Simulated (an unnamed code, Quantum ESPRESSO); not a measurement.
# LaSb (invented, zincblende type): band edges in two programs, part 2 of 5

Aim: do two plane-wave programs agree on the gap, masses and deformation potentials of LaSb (invented, zincblende type)?

Quantum ESPRESSO 7.5 and the unnamed code; DFT PBE, scalar-relativistic, plane waves, GBRV ultrasoft pseudopotentials (the session's first sound run).

So far. Step 2 (Ground state, Quantum ESPRESSO): At this level the gap is 1.33 eV on the k-mesh of the self-consistent run, which can miss the band edges.

### Step 3. Bands over the whole zone, Quantum ESPRESSO

Transport needs the bands over the whole zone. They are solved at fixed density on 16×16×16 points, with empty bands.

Input file nscf.in:

```
 &control
  verbosity = 'high'
    calculation='nscf',
    prefix='x',
    outdir='./tmp',
    pseudo_dir='./pseudo',
 /
 &system
  nbnd = 21
    ibrav=0,
    nat=2,
    ntyp=2,
    ecutwfc=40.0,
    ecutrho=240.0,
    occupations='fixed',
 /
 &electrons
  diago_full_acc = .true.
  diago_thr_init = 1.0d-9
    conv_thr=1.0d-12,
    mixing_beta=0.7,
    electron_maxstep=100,
 /
ATOMIC_SPECIES
 La    138.9055  La.upf
 Sb    121.7600  Sb.upf
CELL_PARAMETERS angstrom
     0.000000000    3.639672518    3.639672518
     3.639672518    0.000000000    3.639672518
     3.639672518    3.639672518    0.000000000
ATOMIC_POSITIONS crystal
 La     0.000000000   0.000000000   0.000000000
 Sb     0.250000000   0.250000000   0.250000000
K_POINTS automatic
 16 16 16 0 0 0
```

On the command line:

```console
> OMP_NUM_THREADS=1 mpirun -n 4 pw.x -nk 4 -in nscf.in > nscf.out
```

Log:

```text
[banner, memory and clock lines left out]
Program PWSCF v.7.5

     Atomic positions and unit cell read from directory:
     ./tmp/x.save/

     Message from routine setup:
     using ibrav=0 with symmetry is DISCOURAGED, use correct ibrav instead

     G-vector sticks info

     bravais-lattice index     =            0
     lattice parameter (alat)  =       9.7269  a.u.
     unit-cell volume          =     650.7490 (a.u.)^3
     number of atoms/cell      =            2
     number of atomic types    =            2
     number of electrons       =        26.00
     number of Kohn-Sham states=           21
     kinetic-energy cutoff     =      40.0000  Ry
     charge density cutoff     =     240.0000  Ry
     Exchange-correlation=  SLA  PW   PBX  PBC
                           (   1   4   3   4   0   0   0)

     celldm(1)=   9.726939  celldm(2)=   0.000000  celldm(3)=   0.000000
     celldm(4)=   0.000000  celldm(5)=   0.000000  celldm(6)=   0.000000

     crystal axes: (cart. coord. in units of alat)
               a(1) = (   0.000000   0.707107   0.707107 )
               a(2) = (   0.707107   0.000000   0.707107 )
               a(3) = (   0.707107   0.707107   0.000000 )

     reciprocal axes: (cart. coord. in units 2 pi/alat)
               b(1) = ( -0.707107  0.707107  0.707107 )
               b(2) = (  0.707107 -0.707107  0.707107 )
               b(3) = (  0.707107  0.707107 -0.707107 )

     PseudoPot. # 1 for La read from file:
     ./pseudo/La.upf
     Pseudo is Ultrasoft + core correction, Zval = 11.0
     Using radial grid of  995 points,  8 beta functions with:
                l(1) =   0
                l(2) =   0
                l(3) =   1
                l(4) =   1
                l(5) =   2
                l(6) =   2
                l(7) =   3
                l(8) =   3
     Q(r) pseudized with  8 coefficients,  rinner =    1.700   1.700   1.700
                                                       1.700   1.700   1.700
                                                       1.700

     PseudoPot. # 2 for Sb read from file:
     ./pseudo/Sb.upf
     Pseudo is Ultrasoft + core correction, Zval = 15.0
     Using radial grid of  891 points,  6 beta functions with:
                l(1) =   0
                l(2) =   0
                l(3) =   1
                l(4) =   1
                l(5) =   2
                l(6) =   2
     Q(r) pseudized with  8 coefficients,  rinner =    1.350   1.350   1.350
                                                       1.350   1.350

     atomic species   valence    mass     pseudopotential
     La               11.00   138.90550     La( 1.00)
     Sb               15.00   121.76000     Sb( 1.00)

     24 Sym. Ops. (no inversion) found

   Cartesian axes

     site n.     atom                  positions (alat units)
         1        La     tau(   1) = (   0.0000000   0.0000000   0.0000000  )
         2        Sb     tau(   2) = (   0.3535534   0.3535534   0.3535534  )

   Crystallographic axes

     site n.     atom                  positions (cryst. coord.)
         1        La     tau(   1) = (  0.0000000  0.0000000  0.0000000  )
         2        Sb     tau(   2) = (  0.2500000  0.2500000  0.2500000  )

     number of k points=   145
                       cart. coord. in units 2pi/alat
        k(    1) = (   0.0000000   0.0000000   0.0000000), wk =   0.0004883
        k(    2) = (   0.0441942   0.0441942  -0.0441942), wk =   0.0039062
        k(    3) = (   0.0883883   0.0883883  -0.0883883), wk =   0.0039062
        k(    4) = (   0.1325825   0.1325825  -0.1325825), wk =   0.0039062
        k(    5) = (   0.1767767   0.1767767  -0.1767767), wk =   0.0039062
        k(    6) = (   0.2209709   0.2209709  -0.2209709), wk =   0.0039062
        [...]

                       cryst. coord.
        k(    1) = (   0.0000000   0.0000000   0.0000000), wk =   0.0004883
        k(    2) = (   0.0000000   0.0000000   0.0625000), wk =   0.0039062
        k(    3) = (   0.0000000   0.0000000   0.1250000), wk =   0.0039062
        k(    4) = (   0.0000000   0.0000000   0.1875000), wk =   0.0039062
        k(    5) = (   0.0000000   0.0000000   0.2500000), wk =   0.0039062
        k(    6) = (  -0.0000000  -0.0000000   0.3125000), wk =   0.0039062
        [...]

     Dense  grid:    40821 G-vectors     FFT dimensions: (  48,  48,  48)

     Smooth grid:    22219 G-vectors     FFT dimensions: (  40,  40,  40)

     Check: negative core charge=   -0.000004

     The potential is recalculated from file :
     ./tmp/x.save/charge-density

     negative rho (up, down):  5.119E-02 0.000E+00
     Starting wfcs are   29 randomized atomic wfcs

     Band Structure Calculation
     Davidson diagonalization with overlap

     Computing kpt #:     1  of    37 on this pool

     Computing kpt #:     2  of    37 on this pool

     Computing kpt #:     3  of    37 on this pool

     Computing kpt #:     4  of    37 on this pool

     Computing kpt #:     5  of    37 on this pool

     Computing kpt #:     6  of    37 on this pool

     Computing kpt #:     7  of    37 on this pool

     Computing kpt #:     8  of    37 on this pool

     Computing kpt #:     9  of    37 on this pool

     Computing kpt #:    10  of    37 on this pool

     Computing kpt #:    11  of    37 on this pool

     Computing kpt #:    12  of    37 on this pool

     Computing kpt #:    13  of    37 on this pool

     Computing kpt #:    14  of    37 on this pool

     Computing kpt #:    15  of    37 on this pool

     Computing kpt #:    16  of    37 on this pool

[...]
Computing kpt #:    30  of    37 on this pool

     Computing kpt #:    31  of    37 on this pool

     Computing kpt #:    32  of    37 on this pool

     Computing kpt #:    33  of    37 on this pool

     Computing kpt #:    34  of    37 on this pool

     Computing kpt #:    35  of    37 on this pool

     Computing kpt #:    36  of    37 on this pool

     Computing kpt #:    37  of    37 on this pool

     ethr =  1.00E-09,  avg # of iterations = 45.4

     End of band structure calculation

          k = 0.0000 0.0000 0.0000 (  2733 PWs)   bands (ev):

   -27.0885 -21.4201 -21.4201 -21.4201 -21.4035 -21.4035 -10.6952 -10.6952
   -10.6952  -2.2620   4.6224   4.6224   4.6224   7.2166   7.8584   7.8584
     7.8584   7.9422   7.9422   7.9422   8.0129

          k = 0.0442 0.0442-0.0442 (  2737 PWs)   bands (ev):

   -27.0885 -21.4201 -21.4201 -21.4199 -21.4035 -21.4035 -10.7001 -10.6959
   -10.6959  -2.2453   4.5833   4.6358   4.6358   7.2726   7.8436   7.8436
     7.8565   7.9301   7.9301   7.9424   8.0258

          k = 0.0884 0.0884-0.0884 (  2755 PWs)   bands (ev):

   -27.0882 -21.4200 -21.4200 -21.4193 -21.4035 -21.4035 -10.7139 -10.6977
   -10.6977  -2.1977   4.4893   4.6737   4.6737   7.4020   7.8009   7.8009
     7.8515   7.9182   7.9182   7.9428   8.0488

          k = 0.1326 0.1326-0.1326 (  2767 PWs)   bands (ev):

   -27.0878 -21.4199 -21.4199 -21.4184 -21.4035 -21.4035 -10.7344 -10.7004
   -10.7004  -2.1269   4.3865   4.7289   4.7289   7.5308   7.7525   7.7525
     7.8451   7.9148   7.9148   7.9436   8.0760

     [... levels at further points cut ...]
          k =-0.7071 0.3536 0.0000 (  2780 PWs)   bands (ev):

   -27.0853 -21.4190 -21.4187 -21.4132 -21.4036 -21.4033 -10.8108 -10.7496
   -10.7356  -1.6825   4.5320   4.5956   5.5407   6.8491   7.6977   7.7931
     7.8445   7.8904   7.9407   8.0091   8.0345

     highest occupied, lowest unoccupied level (ev):     5.5407    6.8491

     XML data file, pseudopotentials, collected wavefunctions
```

This step gave:

```yaml
gap_on_the_band_mesh: 1.308 eV
```

### Step 4. Effective masses, Quantum ESPRESSO

Central differences along 13 directions give the curvature at each extremum. Two step lengths are used, which the caption names.

bands.in, as its differences from nscf.in of step 3:

```diff
@@ -2,3 +2,3 @@
   verbosity = 'high'
-    calculation='nscf',
+    calculation='bands',
     prefix='x',
@@ -33,3 +33,12 @@
  Sb     0.250000000   0.250000000   0.250000000
-K_POINTS automatic
- 16 16 16 0 0 0
+K_POINTS crystal
+ 212
+   0.250000000 -0.500000000 -0.250000000 1
+   0.250000000 -0.476829125 -0.226829125 1
+   0.273170875 -0.500000000 -0.226829125 1
+   0.273170875 -0.476829125 -0.250000000 1
+   0.266384283 -0.483615717 -0.217231434 1
+   0.233615717 -0.483615717 -0.250000000 1
+   0.266384283 -0.467231434 -0.233615717 1
+   0.233615717 -0.500000000 -0.233615717 1
+      [... 204 more points cut here ...]
```

On the command line:

```console
> OMP_NUM_THREADS=1 mpirun -n 4 pw.x -nk 4 -in bands.in > bands.out
```

Log:

```text
[banner, memory and clock lines left out]
Program PWSCF v.7.5

     Atomic positions and unit cell read from directory:
     ./tmp/x.save/

     Message from routine setup:
     using ibrav=0 with symmetry is DISCOURAGED, use correct ibrav instead

     G-vector sticks info

     bravais-lattice index     =            0
     lattice parameter (alat)  =       9.7269  a.u.
     unit-cell volume          =     650.7490 (a.u.)^3
     number of atoms/cell      =            2
     number of atomic types    =            2
     number of electrons       =        26.00
     number of Kohn-Sham states=           21
     kinetic-energy cutoff     =      40.0000  Ry
     charge density cutoff     =     240.0000  Ry
     Exchange-correlation=  SLA  PW   PBX  PBC
                           (   1   4   3   4   0   0   0)

     celldm(1)=   9.726939  celldm(2)=   0.000000  celldm(3)=   0.000000
     celldm(4)=   0.000000  celldm(5)=   0.000000  celldm(6)=   0.000000

     crystal axes: (cart. coord. in units of alat)
               a(1) = (   0.000000   0.707107   0.707107 )
               a(2) = (   0.707107   0.000000   0.707107 )
               a(3) = (   0.707107   0.707107   0.000000 )

     reciprocal axes: (cart. coord. in units 2 pi/alat)
               b(1) = ( -0.707107  0.707107  0.707107 )
               b(2) = (  0.707107 -0.707107  0.707107 )
               b(3) = (  0.707107  0.707107 -0.707107 )

     PseudoPot. # 1 for La read from file:
     ./pseudo/La.upf
     Pseudo is Ultrasoft + core correction, Zval = 11.0
     Using radial grid of  995 points,  8 beta functions with:
                l(1) =   0
                l(2) =   0
                l(3) =   1
                l(4) =   1
                l(5) =   2
                l(6) =   2
                l(7) =   3
                l(8) =   3
     Q(r) pseudized with  8 coefficients,  rinner =    1.700   1.700   1.700
                                                       1.700   1.700   1.700
                                                       1.700

     PseudoPot. # 2 for Sb read from file:
     ./pseudo/Sb.upf
     Pseudo is Ultrasoft + core correction, Zval = 15.0
     Using radial grid of  891 points,  6 beta functions with:
                l(1) =   0
                l(2) =   0
                l(3) =   1
                l(4) =   1
                l(5) =   2
                l(6) =   2
     Q(r) pseudized with  8 coefficients,  rinner =    1.350   1.350   1.350
                                                       1.350   1.350

     atomic species   valence    mass     pseudopotential
     La               11.00   138.90550     La( 1.00)
     Sb               15.00   121.76000     Sb( 1.00)

     24 Sym. Ops. (no inversion) found

   Cartesian axes

     site n.     atom                  positions (alat units)
         1        La     tau(   1) = (   0.0000000   0.0000000   0.0000000  )
         2        Sb     tau(   2) = (   0.3535534   0.3535534   0.3535534  )

   Crystallographic axes

     site n.     atom                  positions (cryst. coord.)
         1        La     tau(   1) = (  0.0000000  0.0000000  0.0000000  )
         2        Sb     tau(   2) = (  0.2500000  0.2500000  0.2500000  )

     number of k points=   212
                       cart. coord. in units 2pi/alat
        k(    1) = (  -0.7071068   0.3535534   0.0000000), wk =   0.0094340
        k(    2) = (  -0.6743382   0.3535534  -0.0000000), wk =   0.0094340
        k(    3) = (  -0.7071068   0.3863220  -0.0000000), wk =   0.0094340
        k(    4) = (  -0.7071068   0.3535534   0.0327686), wk =   0.0094340
        k(    5) = (  -0.6839359   0.3767243  -0.0000000), wk =   0.0094340
        k(    6) = (  -0.6839359   0.3303825   0.0000000), wk =   0.0094340
        [...]

                       cryst. coord.
        k(    1) = (   0.2500000  -0.5000000  -0.2500000), wk =   0.0094340
        k(    2) = (   0.2500000  -0.4768291  -0.2268291), wk =   0.0094340
        k(    3) = (   0.2731709  -0.5000000  -0.2268291), wk =   0.0094340
        k(    4) = (   0.2731709  -0.4768291  -0.2500000), wk =   0.0094340
        k(    5) = (   0.2663843  -0.4836157  -0.2172314), wk =   0.0094340
        k(    6) = (   0.2336157  -0.4836157  -0.2500000), wk =   0.0094340
        [...]

     Dense  grid:    40821 G-vectors     FFT dimensions: (  48,  48,  48)

     Smooth grid:    22219 G-vectors     FFT dimensions: (  40,  40,  40)

     Check: negative core charge=   -0.000004

     The potential is recalculated from file :
     ./tmp/x.save/charge-density

     negative rho (up, down):  5.119E-02 0.000E+00
     Starting wfcs are   29 randomized atomic wfcs

     Band Structure Calculation
     Davidson diagonalization with overlap

     Computing kpt #:     1  of    53 on this pool

     Computing kpt #:     2  of    53 on this pool

     Computing kpt #:     3  of    53 on this pool

     Computing kpt #:     4  of    53 on this pool

     Computing kpt #:     5  of    53 on this pool

     Computing kpt #:     6  of    53 on this pool

     Computing kpt #:     7  of    53 on this pool

     Computing kpt #:     8  of    53 on this pool

     Computing kpt #:     9  of    53 on this pool

     Computing kpt #:    10  of    53 on this pool

     Computing kpt #:    11  of    53 on this pool

     Computing kpt #:    12  of    53 on this pool

     Computing kpt #:    13  of    53 on this pool

     Computing kpt #:    14  of    53 on this pool

     Computing kpt #:    15  of    53 on this pool

     Computing kpt #:    16  of    53 on this pool

[...]
Computing kpt #:    46  of    53 on this pool

     Computing kpt #:    47  of    53 on this pool

     Computing kpt #:    48  of    53 on this pool

     Computing kpt #:    49  of    53 on this pool

     Computing kpt #:    50  of    53 on this pool

     Computing kpt #:    51  of    53 on this pool

     Computing kpt #:    52  of    53 on this pool

     Computing kpt #:    53  of    53 on this pool

     ethr =  1.00E-09,  avg # of iterations = 42.8

     End of band structure calculation

          k =-0.7071 0.3536 0.0000 (  2780 PWs)   bands (ev):

   -27.0853 -21.4190 -21.4187 -21.4132 -21.4036 -21.4033 -10.8108 -10.7496
   -10.7356  -1.6825   4.5320   4.5956   5.5407   6.8491   7.6977   7.7931
     7.8445   7.8904   7.9407   8.0091   8.0345

          k =-0.6743 0.3536-0.0000 (  2767 PWs)   bands (ev):

   -27.0853 -21.4190 -21.4187 -21.4132 -21.4036 -21.4033 -10.8107 -10.7497
   -10.7351  -1.6841   4.5343   4.5939   5.5314   6.8571   7.6983   7.7939
     7.8445   7.8905   7.9405   8.0083   8.0354

          k =-0.7071 0.3863-0.0000 (  2768 PWs)   bands (ev):

   -27.0853 -21.4190 -21.4187 -21.4132 -21.4036 -21.4033 -10.8112 -10.7492
   -10.7356  -1.6825   4.4464   4.6862   5.5403   6.8505   7.6980   7.7933
     7.8448   7.8899   7.9411   8.0090   8.0330

          k =-0.7071 0.3536 0.0328 (  2767 PWs)   bands (ev):

   -27.0853 -21.4190 -21.4187 -21.4132 -21.4036 -21.4033 -10.8107 -10.7497
   -10.7351  -1.6841   4.5343   4.5939   5.5314   6.8571   7.6983   7.7939
     7.8445   7.8905   7.9405   8.0083   8.0354

     [... levels at further points cut ...]
          k =-0.6693 0.3157-0.0378 (  2776 PWs)   bands (ev):

   -27.0853 -21.4190 -21.4187 -21.4132 -21.4036 -21.4033 -10.8109 -10.7494
   -10.7342  -1.6866   4.4337   4.7022   5.5157   6.8718   7.7001   7.7948
     7.8449   7.8902   7.9405   8.0067   8.0347

     XML data file, pseudopotentials, collected wavefunctions
```

This step gave:

```yaml
gap: 1.308 eV
least_direct_gap_at_the_extrema: 1.308 eV
```

Principal masses from central differences at 0.008 and 0.03 1/Å; none where several bands meet, where no mass tensor could be fitted or where the gap at the point is too small for a parabola; 0.04 and 0.08 1/Å away from Γ, extrapolated to zero step, since the plane-wave count jumps with k; further search points (duplicates, points on the flank of a listed extremum, points without a mass tensor) are left out. Band extrema:

```
      band     point    k1      k2      k3  valleys in the zone  degeneracy  E - E_VBM (eV)  direct gap there (eV)  m1 (m_e)  m2 (m_e)  m3 (m_e)  DOS mass of one valley (m_e)  conductivity mass (m_e)  non-parabolicity (1/eV)
conduction         W  0.25    -0.5   -0.25                    6           1           1.308                  1.308     0.765     0.765      4.37                          1.37                     1.06                        -
conduction  Γ-X 0.82     0  0.4093  0.4093                    6           1           1.358                  1.484      1.18      1.18      1.49                          1.27                     1.27                        -
   valence         W  0.25    -0.5   -0.25                    6           1               0                  1.308     0.653     0.653        14                          1.82                    0.957                        -
```

Cartesian directions of the cell. Directional masses, by row:

```
      band     point  branch from the edge  offset from the edge (eV)  m along 100 (m_e)  m along 010 (m_e)  m along 001 (m_e)  m along 110 (m_e)  m along 101 (m_e)  m along 011 (m_e)  m along 111 (m_e)
conduction         W                     1                          0              0.765               4.36              0.765                1.3              0.765                1.3               1.06
conduction  Γ-X 0.82                     1                          0               1.48               1.18               1.18               1.31               1.31               1.18               1.27
   valence         W                     1                          0              0.653                 14              0.653               1.25              0.653               1.25              0.957
```

The refined gap is 1.308 eV, 22 meV under the value on the ground-state mesh, which misses an extremum. Spin–orbit coupling is left out, and with these heavy atoms it can move the edges and change the masses.

(Continued in part 3 of 5.)

[Launcher and loader lines and one remark on files are left out of these logs.]

[Logs are printed without paths, hosts, clocks, repeated set-up lines and the standing remarks that a program may print on its own settings, such as how far it seeks lower states.]

[Hosts, paths, dates, database ids (printed as entryN), source tags and the programs' standing remarks are cut or masked in the printed files.]
